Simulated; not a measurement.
## 1T-SnSe2 4 layers, AA: gap against applied field, fitted and tested on a withheld row

System: 1T-SnSe2 4 layers, AA, 8 Se and 4 Sn in the cell. Cell as run: a = 3.836, b = 3.836, c = 39.206 Å, angles 90.0, 90.0, 120.0°, 12 atoms. From the study “4-layer 1T-SnSe2 (AA) in a perpendicular field”.

Method: plane-wave DFT, PBE-D3(BJ), built-in PAW (set soft_1); response to a field along the normal, atoms held; PAW set soft_1. The program's warnings: xc potential rough in thin density. Semilocal functionals give gaps that are too small, and excitons are not included. Spin-orbit coupling is left out, which matters for the bands of elements this heavy.

The smaller of the gaps on the path and on the k-mesh, counted as 0 under 0.03 eV.

The table, with one value held back:

| applied field (V/Å) | gap (eV) |
| --- | --- |
| -0.1 | 0.5265 |
| 0 | 0.5540 |
| 0.1 | 0.5265 |
| 0.2 | ? |
| 0.3 | 0.3633 |

Fit the rows given and predict the gap at applied field = 0.2 V/Å.

**Law.** A field shifts band edges to first order where they sit on different layers and to second order through mixing, so the gap is fitted as a parabola in the field. In symbols, E_g = c0 + c1 F + c2 F², with gap in eV.

**Fit.** Least squares on 4 rows gives c0 = 0.549869, c1 = 0.0077455 and c2 = -2.10455.

| applied field (V/Å) | computed | fit | computed − fit |
| --- | --- | --- | --- |
| -0.1 | 0.5265 | 0.52805 | -0.00155 |
| 0 | 0.5540 | 0.54987 | 0.00413 |
| 0.1 | 0.5265 | 0.52960 | -0.00310 |
| 0.3 | 0.3633 | 0.36278 | 0.00052 |

The linear term is 0.00775 eV per V/Å and the quadratic one -2.1 eV per (V/Å)².

**Prediction.** At applied field = 0.2 V/Å the law predicts 0.46724 eV. The computed value is 0.4580 eV, 0.00924 below the prediction (2.0 % of it). The row lies between fitted rows, so this is an interpolation.

Measured cost of this study's runs, whether or not they are used above (PBE-D3(BJ), SnSe2, 12 atoms, k-mesh 12×12×1, cutoff 420 eV), all on 4 threads of Intel Xeon Platinum 8488C (Sapphire Rapids), shared host:

| run | runs | wall time |
| --- | --- | --- |
| SCF, bands and DOS | 1 | 62 s |
| SCF and bands | 4 | 63 to 67 s each |

[Hosts, paths, dates, database ids (printed as entryN), source tags and the programs' standing remarks are cut or masked in the printed files.]

[Maps of the electrostatic potential energy from the program leave out the sawtooth potential of an applied field or a dipole correction, so their vacuum need not be flat; planar profiles and work functions include it.]
